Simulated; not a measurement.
**2H-CrSeTe monolayer in a perpendicular field**

What dipole does a perpendicular field induce in the 2H-CrSeTe monolayer, and does the gap follow? A positive field points along +c.

Main program and level: unnamed code; plane-wave DFT, PBE-D3(BJ), built-in PAW (set soft_1); PAW set soft_1.

### Step 1. Starting point

The cell holds 3 atoms: 1 Te, 1 Cr and 1 Se. Its edges and angles: a = 3.450 Å, b = 3.450 Å, c = 37.412 Å, α = 90.0°, β = 90.0°, γ = 120.0°. Vacuum lies along c.

Structure file:

```cif
data_structure
_symmetry_space_group_name_H-M 'P 1'
_symmetry_Int_Tables_number 1
_cell_length_a 3.4500
_cell_length_b 3.4500
_cell_length_c 37.4117
_cell_angle_alpha 90.000
_cell_angle_beta 90.000
_cell_angle_gamma 120.000
_cell_volume 385.63
loop_
_atom_site_label
_atom_site_type_symbol
_atom_site_fract_x
_atom_site_fract_y
_atom_site_fract_z
_atom_site_occupancy
Te1 Te 0.33333 0.66667 0.45708 1
Cr2 Cr 0.00000 0.00000 0.50384 1
Se3 Se 0.33333 0.66667 0.54292 1
```

### Step 2. Relaxation

The starting cell is a guess, so the in-plane lattice and the atoms are relaxed first, with the slab cut off from its images along the normal.

Input file input.yaml:

```yaml
crystal:
  lattice:
    - [3.45, 0.0, 0.0]
    - [-1.725, 2.9877876431, 0.0]
    - [0.0, 0.0, 37.4116783408]
  atoms:
    - { symbol: Te, position: [0.3333333333, 0.6666666667, 0.4570765269] }
    - { symbol: Cr, position: [0.0, 0.0, 0.5038365676] }
    - { symbol: Se, position: [0.3333333333, 0.6666666667, 0.5429234731] }
  periodic: [true, true, false]
kpoints:
  mp_grid: { grid: [12, 12, 1] }
hamiltonian:
  xc: pbe
  dispersion: d3bj
  pseudopotentials: { kind: paw, paw: { folder: soft_1 } }
scf:
  occupations: { method: fermi_dirac, width: 0.05 }
  convergence: { dr2_threshold: 1.0e-09 }
relax:
  f_tol: 0.004
  max_steps: 90
  cell: {}
output:
  write_potential: true
  write_density: true
  volumetric_format: npy
```

On the command line:

```sh
$ dft run input.yaml --threads 2 --pin off --max-ram 3072MiB --backend cpu --events-out ev --progress --plain --runs-dir out
```

Numbers of over 12 decimals in the logs are rounded to 6 here.

The log of the run:

```text
Warning: relax.cell: scf.convergence.dr2_threshold = 1e-9 eV is looser than the 1.71872055839e-10 eV advised for a relaxation that steers and ends on the stress (1e-10 eV for each atom of the cell: 3, times the square of relax.cell.stress_2d_tol = 0.05 N/m over 13.2 Å (the atoms' height at the walk's start and 5 Å past either face), 3.785e-2 GPa, over a crystal's default 0.05). What an SCF threshold leaves in a stress goes as its square root, and in the free energy as the threshold itself, and one threshold admits the most on a small cell: [figures from the program's tests cut] Set scf.convergence.dr2_threshold to 1.71872055839e-10 eV or tighter. [rest of the remark cut]
Engine: dft, aarch64-unknown-linux-gnu
Pseudopotentials: kind: paw
Pseudopotential: Te, paw, valence charge 16, recommended cutoff 420 eV (normal), soft_1/Te.paw
Pseudopotential: Cr, paw, valence charge 14, recommended cutoff 420 eV (normal), soft_1/Cr.paw
Pseudopotential: Se, paw, valence charge 16, recommended cutoff 420 eV (normal), soft_1/Se.paw
Functional definition: PBE
  parameter kappa = 0.804
  parameter beta = 0.066725
  exchange = pbe_x(kappa = kappa, mu = beta*pi^2/3)
  correlation = pbe_c(beta = beta)
Crystal: 3 atoms, lattice volume = 385.635 Å³
Basis set: ecut = 420 eV, 7493 PW (Γ), exchange–correlation on 48×48×512 points (8 copies of the dense FFT grid, shifted against one another)
Bands: 28, of which v1, the nominal top of the filled ones, is band 23 counted from 1 (22 counted from 0)
Symmetry: 6 space group operations
Space group: P3m1 (ITA 156), of the structure as read, at distance tolerance 7.3e-5 Å
k-points: 19 of 144 (time reversal used)
Non-local potential: Te, projectors of the file, l = 0: 2, l = 1: 2, l = 2: 2, l = 3: 1
Non-local potential: Cr, projectors of the file, l = 0: 3, l = 1: 2, l = 2: 3, l = 3: 1
Non-local potential: Se, projectors of the file, l = 0: 2, l = 1: 2, l = 2: 3, l = 3: 1
PAW form: soft (Blöchl's): semilocal exchange-correlation on the pseudo side does not see the compensation charge
PAW one-centre angular grid: Te, 590 points (default); XC on 64 Gauss nodes
PAW one-centre angular grid: Cr, 590 points (default); XC on 64 Gauss nodes
PAW one-centre angular grid: Se, 590 points (default); XC on 64 Gauss nodes
Initial density: superposition of atomic densities (neutral atoms: chi_scale 0, normalization atom)
Initial wavefunctions: pseudopotential atomic-orbital guess
Functional: x = pbe(κ = 0.804, μ = 0.219515), c = pbe(β = 0.066725)
SCF iter   1: F=—  HF=-15830.923012 eV  |F-HF|=—  |Δ(HF+E_count)|=         —  Δρ=6.34e-2  dr2=1.92e1  ethr=3.10e-3  ⟨swp⟩=17.8  Hψ=4001  notcnv=0
preconditioner: auto → Resta (q_TF=auto, 1.914 Å⁻¹)  ε∞=2.0  [insulator: Δε(μ)=0.594 eV  Ē_g=7.861 eV  σ=0.050 eV  W_gap=0.99  n_scr=22 (ndim 8)  ℏωp=8.0 eV  f_vac=0.800  D(μ)=0.00/eV (n_scr^D=0)  ε∞_Penn≈2.0  vacuum switching on, ρ_ref=4.5e-3 e/Å³]
SCF iter   2: F=—  HF=-15849.299498 eV  |F-HF|=—  |Δ(HF+E_count)|=    1.84e1  Δρ=2.14e-1  dr2=2.55e2  ethr=3.10e-3  ⟨swp⟩=6.1  Hψ=1892  notcnv=0  recentre
preconditioner: auto → LDOS  [metal: Δε(μ)=0.044 eV  Ē_g=7.641 eV  σ=0.050 eV  W_gap=0.22  n_scr=22 (ndim 8)  ℏωp=8.0 eV  f_vac=0.802  D(μ)=3.58/eV (n_scr^D=14)  β→1.0]
SCF iter   3: F=—  HF=-15829.165857 eV  |F-HF|=—  |Δ(HF+E_count)|=    2.01e1  Δρ=3.36e-2  dr2=5.32e0  ethr=3.10e-3  ⟨swp⟩=5.4  Hψ=1677  notcnv=0  defer=5
SCF iter   4: F=—  HF=-15829.091304 eV  |F-HF|=—  |Δ(HF+E_count)|=   7.46e-2  Δρ=1.22e-2  dr2=7.49e0  ethr=3.10e-3  ⟨swp⟩=4.8  Hψ=1405  notcnv=0  defer=2
SCF iter   5: F=—  HF=-15828.567387 eV  |F-HF|=—  |Δ(HF+E_count)|=   5.24e-1  Δρ=1.01e-2  dr2=5.75e-1  ethr=3.10e-3  ⟨swp⟩=4.1  Hψ=1018  notcnv=0  defer=1
SCF iter   6: F=—  HF=-15828.535564 eV  |F-HF|=—  |Δ(HF+E_count)|=   3.18e-2  Δρ=2.18e-3  dr2=4.26e-2  ethr=1.25e-3  ⟨swp⟩=2.9  Hψ=869  notcnv=0  defer=1
SCF iter   7: F=—  HF=-15828.532714 eV  |F-HF|=—  |Δ(HF+E_count)|=   2.85e-3  Δρ=5.60e-4  dr2=1.31e-3  ethr=9.25e-5  ⟨swp⟩=2.7  Hψ=851  notcnv=0  defer=2
SCF iter   8: F=—  HF=-15828.533324 eV  |F-HF|=—  |Δ(HF+E_count)|=   6.09e-4  Δρ=4.32e-4  dr2=1.16e-3  ethr=2.86e-6  ⟨swp⟩=3.1  Hψ=941  notcnv=0  defer=2
SCF iter   9: F=—  HF=-15828.533315 eV  |F-HF|=—  |Δ(HF+E_count)|=   8.37e-6  Δρ=1.13e-4  dr2=7.68e-5  ethr=2.53e-6  ⟨swp⟩=1.6  Hψ=601  notcnv=0  defer=2
SCF iter  10: F=—  HF=-15828.533336 eV  |F-HF|=—  |Δ(HF+E_count)|=   2.01e-5  Δρ=2.06e-5  dr2=2.37e-6  ethr=1.67e-7  ⟨swp⟩=2.4  Hψ=745  notcnv=0  defer=2
SCF iter  11: F=—  HF=-15828.533334 eV  |F-HF|=—  |Δ(HF+E_count)|=   1.18e-6  Δρ=1.17e-5  dr2=8.43e-7  ethr=5.15e-9  ⟨swp⟩=3.8  Hψ=1070  notcnv=0  defer=2
SCF iter  12: F=—  HF=-15828.533335 eV  |F-HF|=—  |Δ(HF+E_count)|=   8.12e-7  Δρ=2.85e-6  dr2=6.15e-8  ethr=1.83e-9  ⟨swp⟩=1.8  Hψ=631  notcnv=0  defer=2
SCF iter  13: F=-15828.533335 eV  HF=-15828.533335 eV  |F-HF|=2.63e-9  |Δ(HF+E_count)|=   7.34e-8  Δρ=3.69e-7  dr2=4.75e-10  ethr=2.17e-12  ⟨swp⟩=13.3  Hψ=5088  notcnv=0
WARN: dispersion: an atom stands within reach of a switch of its C6 between two reference coordination numbers of its element: through that C6 alone, e_disp changes by 0.025 eV or more while the distances to its neighbours run over a stretch of 0.05 Å that contains this geometry (sites counted from 0 in the run's list of atoms or, in a supercell that it derives, in that cell's: here a list of 3) — site 1 (Cr): coordination number 6.243 (about 6.03 to 6.45 with every neighbour 0.05 Å farther or nearer), switch near 6.223 between the references 10.619 (weight 0.81) and 1.827 (weight 0.19), e_disp changing by some 0.19 eV. [rest of the remark cut]
SCF 1 converged in 13 iterations: F = -15828.533335 eV  dr2 = 4.75e-10
  greatest PAW one-centre occupation: 1.000 electrons in one spin orbital (limit 2), on the Cr atom at site 1 (counted from 0), in its partial waves of l = 0
relax step   1: F+E_penalty+E_count = -15828.53333528 eV  Δ(F+E_penalty+E_count) = +0.000e0 eV  max|allowed force component| = 1.483e0 eV/Å  Δτ_max = 0.0000 Å  P = +11.819 N/m  Ω = 385.635 Å³  fix = [c, alpha, beta]  reactions: c +0.000 N/m  (13 SCF iters, accepted)
Crystal: 3 atoms, lattice volume = 424.012 Å³
Basis set: ecut = 420 eV, 8165 PW (Γ), exchange–correlation on 48×48×512 points (8 copies of the dense FFT grid, shifted against one another)
Initial density: handed on by an earlier stage of this run
Initial wavefunctions: those handed on with the density
iter 1 solved again at ethr=6.67e-4 eV; its pass at ethr=3.10e-3 eV (dr2=3.07e-1 eV) is discarded
[...]
relax step  15: F+E_penalty+E_count = -15828.65468885 eV  Δ(F+E_penalty+E_count) = -9.741e-6 eV  max|allowed force component| = 2.451e-2 eV/Å  Δτ_max = 0.0001 Å  P = +0.021 N/m  Ω = 386.028 Å³  energy of the carried Pulay correction = -1.353e-5 eV  fix = [c, alpha, beta]  reactions: c +0.000 N/m  (5 SCF iters, accepted)
relax step  16: F+E_penalty+E_count = -15828.65469252 eV  Δ(F+E_penalty+E_count) = -3.675e-6 eV  max|allowed force component| = 2.411e-2 eV/Å  Δτ_max = 0.0002 Å  P = +0.011 N/m  Ω = 386.002 Å³  energy of the carried Pulay correction = -1.265e-5 eV  fix = [c, alpha, beta]  reactions: c +0.000 N/m  (6 SCF iters, accepted)
relax step  17: F+E_penalty+E_count = -15828.65469816 eV  Δ(F+E_penalty+E_count) = -5.636e-6 eV  max|allowed force component| = 2.206e-2 eV/Å  Δτ_max = 0.0005 Å  P = +0.012 N/m  Ω = 385.945 Å³  energy of the carried Pulay correction = -1.067e-5 eV  fix = [c, alpha, beta]  reactions: c +0.000 N/m  (8 SCF iters, accepted)
relax step  18: F+E_penalty+E_count = -15828.65470082 eV  Δ(F+E_penalty+E_count) = -2.662e-6 eV  max|allowed force component| = 2.036e-2 eV/Å  Δτ_max = 0.0001 Å  P = +0.013 N/m  Ω = 385.934 Å³  energy of the carried Pulay correction = -1.029e-5 eV  fix = [c, alpha, beta]  reactions: c +0.000 N/m  (5 SCF iters, accepted)
relax step  19: F+E_penalty+E_count = -15828.65471725 eV  Δ(F+E_penalty+E_count) = -1.642e-5 eV  max|allowed force component| = 6.651e-4 eV/Å  Δτ_max = 0.0012 Å  P = -0.002 N/m  Ω = 385.999 Å³  energy of the carried Pulay correction = -1.255e-5 eV  fix = [c, alpha, beta]  reactions: c -0.000 N/m  (8 SCF iters, accepted)
Initial wavefunctions: pseudopotential atomic-orbital guess (no wavefunctions were taken with the density)
iter 1 solved again at ethr=7.76e-6 eV; its pass at ethr=3.10e-3 eV (dr2=3.57e-3 eV) is discarded
SCF iter   1: F=—  HF=-15828.652100 eV  |F-HF|=—  |Δ(HF+E_count)|=         —  Δρ=7.45e-5  dr2=6.86e-7  ethr=7.76e-6  ⟨swp⟩=4.9  Hψ=5238  notcnv=0
eigensolver tolerance schedule: the retry pair's looser diagonalisation over-reported the residual by 5198.98 of it (diagonalisation noise at an unbounded share of the residual, at the tolerance the schedule requests for it); recorded, not acted on — ethr = c·dr2/N_el stays at c = 1.0e-1
preconditioner: auto → Resta (q_TF=auto, 1.914 Å⁻¹)  ε∞=2.4  [insulator: Δε(μ)=0.392 eV  Ē_g=6.714 eV  σ=0.050 eV  W_gap=0.96  n_scr=22 (ndim 8)  ℏωp=8.0 eV  f_vac=0.802  D(μ)=0.06/eV (n_scr^D=0)  ε∞_Penn≈2.4  vacuum switching on, ρ_ref=3.3e-3 e/Å³]
SCF iter   2: F=—  HF=-15828.653700 eV  |F-HF|=—  |Δ(HF+E_count)|=   1.60e-3  Δρ=3.99e-5  dr2=1.34e-6  ethr=1.49e-9  ⟨swp⟩=5.9  Hψ=1823  notcnv=0
SCF iter   3: F=—  HF=-15828.654117 eV  |F-HF|=—  |Δ(HF+E_count)|=   4.17e-4  Δρ=3.68e-5  dr2=4.45e-6  ethr=1.49e-9  ⟨swp⟩=3.1  Hψ=925  notcnv=0  recentre
SCF iter   4: F=—  HF=-15828.654381 eV  |F-HF|=—  |Δ(HF+E_count)|=   2.63e-4  Δρ=1.76e-5  dr2=1.90e-7  ethr=1.49e-9  ⟨swp⟩=2.9  Hψ=791  notcnv=0
SCF iter   5: F=—  HF=-15828.654663 eV  |F-HF|=—  |Δ(HF+E_count)|=   2.82e-4  Δρ=5.59e-6  dr2=1.23e-7  ethr=4.13e-10  ⟨swp⟩=3.2  Hψ=844  notcnv=0
SCF iter   6: F=—  HF=-15828.654729 eV  |F-HF|=—  |Δ(HF+E_count)|=   6.59e-5  Δρ=7.08e-7  dr2=1.06e-9  ethr=2.68e-10  ⟨swp⟩=2.7  Hψ=728  notcnv=0
SCF iter   7: F=-15828.654732 eV  HF=-15828.654731 eV  |F-HF|=7.91e-8  |Δ(HF+E_count)|=   2.86e-6  Δρ=1.66e-7  dr2=2.08e-10  ethr=2.17e-12  ⟨swp⟩=19.5  Hψ=4503  notcnv=0
WARN: dispersion: an atom stands within reach of a switch of its C6 between two reference coordination numbers of its element: through that C6 alone, e_disp changes by 0.025 eV or more while the distances to its neighbours run over a stretch of 0.05 Å that contains this geometry (sites counted from 0 in the run's list of atoms or, in a supercell that it derives, in that cell's: here a list of 3) — site 1 (Cr): coordination number 6.180 (about 5.95 to 6.41 with every neighbour 0.05 Å farther or nearer), switch near 6.223 between the references 1.827 (weight 0.95) and 10.619 (weight 0.05), e_disp changing by some 0.19 eV. [rest of the remark cut]
SCF 20 converged in 7 iterations: F = -15828.654732 eV  dr2 = 2.08e-10
relax step  20: F+E_penalty+E_count = -15828.65473151 eV  Δ(F+E_penalty+E_count) = -1.427e-5 eV  max|allowed force component| = 6.776e-4 eV/Å  Δτ_max = 0.0000 Å  P = -0.003 N/m  Ω = 385.999 Å³  fix = [c, alpha, beta]  reactions: c -0.000 N/m  stress off target by 3.43e-3 N/m on what of the cell is left free  SCF on the basis re-selected at this cell (its energy is not comparable with the rows above)  (7 SCF iters)
basis re-selected at this cell: Δ(F+E_penalty+E_count) = -1.427e-5 eV, ΔP = -0.001 N/m vs the last step (what re-selecting the basis moved, of the pressure what is left beyond the Pulay correction that the steps carried, after the strain that the cell walked since its last selection, with what the two solves' SCF thresholds leave and, on support functions, any second-order correction that the steps lacked; it is no m [...]
WARN: The output density's exchange-correlation potential varies sharply where the density is thin. Do not read a vacuum level from v_tot or v_xc, or from such a field of the output density. On a cell that repeats whose density bears no net charge and no dipole along the vacuum's axis use v_es (v_loc + v_h of the components); under efield.dipole_correction with no amplitude use v_es + v_field, which holds any externa [...]
SCF converged after 7 iterations
Free energy (F): -15828.654732 eV
Harris-Foulkes:  -15828.654731 eV  (|F-HF|=7.91e-8)
Internal energy: -15828.653852 eV  (E = F + TS)
E sigma→0 (E₀):  -15828.654292 eV
Entropy (-TS):   -0.000880 eV (-0.293 meV/atom)
Fermi energy:    -4.796935 eV
--- Per-component energies (eV) ---
  E_band       = -1554.703743
  E_kinetic    = 583.640035
  E_local      = -148055.088635  (includes V_loc(G=0)·N_el)
  E_nonlocal   = -244.701936
  E_hartree    = 73677.775245
  E_xc         = -322.060991
  E_vxc        = -337.922917  (∫ρ·V_xc dr)
  E_paw        = -8021.222634  (= ΣΔE_a)
  E_vpaw       = -856.179934  (= ΣTr[D̂ρ^β])
  E_aug_tail   = 0.000511  (compensation charges beyond the density's cutoff)
  E_ewald      = 66554.090077
  E_disp       = -1.085523  (pairwise vdW)
  E_smearing   = -0.000880  (= −TS)
  E_closure    = 0.000000  (closes the sum)
  Σ components = -15828.654732   (vs F -15828.654732, Δ=0.00e0)
--- Forces (eV/Å), atoms counted from 1 ---
  atom   1  Te     0.00000000    -0.00000000     0.00049037
  atom   2  Cr    -0.00000000     0.00000000     0.00018740
  atom   3  Se     0.00000000    -0.00000000    -0.00067758
  max |Σ_I F_I| component: 1.94e-7 eV/Å
--- 2D stress c σ (N/m, compression-positive) ---
       -0.003430       0.000000      -0.000000
        0.000000      -0.003430      -0.000000
       -0.000000      -0.000000      -0.000000
  P = ½ c Tr σ = -0.0034 N/m
--- Band table (eV; the first three rows and the last of 19) ---
  k-point 0: bands = [... 19 lower, -6.7229, -5.7790, -5.7790, -5.0028, -2.7741, -2.7741, -2.0380, -2.0380, ... 1 higher]
  k-point 1: bands = [... 19 lower, -6.6820, -5.8637, -5.8509, -5.0237, -3.0809, -2.8264, -2.6253, -2.1635, ... 1 higher]
  k-point 2: bands = [... 19 lower, -6.6760, -6.1199, -5.9976, -5.1528, -3.5990, -3.4339, -3.0934, -2.3196, ... 1 higher]
  k-point 18: bands = [... 19 lower, -8.1540, -8.1159, -6.3881, -5.1661, -4.6105, -3.6846, -3.6796, -2.3464, ... 1 higher]
  the weakly bound empty levels are not read free of the cell's end (no_gap_told)
--- Relaxed structure (19 steps of the walk, 13 accepted, 1 SCFs on fresh bases) ---
  F+E_penalty+E_count = -15828.65473151 eV   max|allowed force component| = 6.776e-4 eV/Å   (the final SCF, on the basis selected at the relaxed cell)
  cell:  # Å, volume = 385.9994 Å³
    - [3.451632, 0, 0]
    - [-1.725816, 2.989201, 0]
    - [0, 0, 37.4116783408]
  atoms:
    - { symbol: Te, position: [0.333333, 0.666667, 0.456113] }
    - { symbol: Cr, position: [0, -2.878355989888598e-17, 0.503768] }
    - { symbol: Se, position: [0.333333, 0.666667, 0.543956] }
```

Wall time 3.3 min (2 threads of Arm Neoverse V1, shared host); peak memory 0.65 GiB.

This run has no spin polarisation, although Cr can carry a moment.

Relaxation path:

```tsv
step	energy less that of the first step (eV)	largest force component (eV/Å)	volume (Å³)
1	0.0000	1.4827	385.63
2	0.6484	2.0967	424.01
3	0.0971	1.1577	404.31
4	-0.0624	0.6668	393.86
5	-0.1013	0.5915	389.70
6	-0.0733	0.2161	361.89
7	-0.0249	0.1117	376.02
8	0.0069	0.4138	383.10
9	-0.1099	1.1678	386.48
10	-0.1148	0.4762	387.67
11	-0.1197	0.2772	386.85
12	-0.1197	0.3957	385.44
13	-0.1213	0.0770	386.24
14	-0.1213	0.0425	385.99
15	-0.1214	0.0245	386.03
16	-0.1214	0.0241	386.00
17	-0.1214	0.0221	385.94
18	-0.1214	0.0204	385.93
19	-0.1214	0.0007	386.00
20*	-0.1214	0.0007	386.00
```

Relaxation steps marked * repeat the geometry before them on a plane-wave basis chosen anew for their cell, so energy and pressure can jump there. Relaxation steps 2, 3, 6, 7, 8, 12 were tried and not accepted.

The run keeps the 6 symmetry operations that it works with, so distortions that break them were not tested.

```tsv
cell as run	before	after	change
a (Å)	3.450	3.452	+0.0 %
b (Å)	3.450	3.452	+0.0 %
```

The atoms that moved most (Å, along periodic axes as changes of fractional coordinates times the final cell, across vacuum about the mean position):

```tsv
atom	dx	dy	dz	length
Se3	0.000	0.000	0.039	0.039
Te1	0.000	0.000	-0.036	0.036
```

Final coordinates:

```xyz
3
Lattice="3.4516 0.0000 0.0000 -1.7258 2.9892 0.0000 0.0000 0.0000 37.4117" Properties=species:S:1:pos:R:3
Te    0.0000    1.9928   17.0640
Cr    0.0000    0.0000   18.8468
Se    0.0000    1.9928   20.3503
```

This step gave:

| Item | Value |
| --- | --- |
| energy at zero smearing | -15828.6543 eV |

The lattice constant a goes from 3.450 to 3.452 Å.

[end of part 1 of 2]

[Logs are printed without paths, hosts, clocks, repeated set-up lines and the standing remarks that a program may print on its own settings, such as how far it seeks lower states.]

[Hosts, paths, dates, database ids (printed as entryN), source tags and the programs' standing remarks are cut or masked in the printed files.]

[Maps of the electrostatic potential energy from the program leave out the sawtooth potential of an applied field or a dipole correction, so their vacuum need not be flat; planar profiles and work functions include it.]
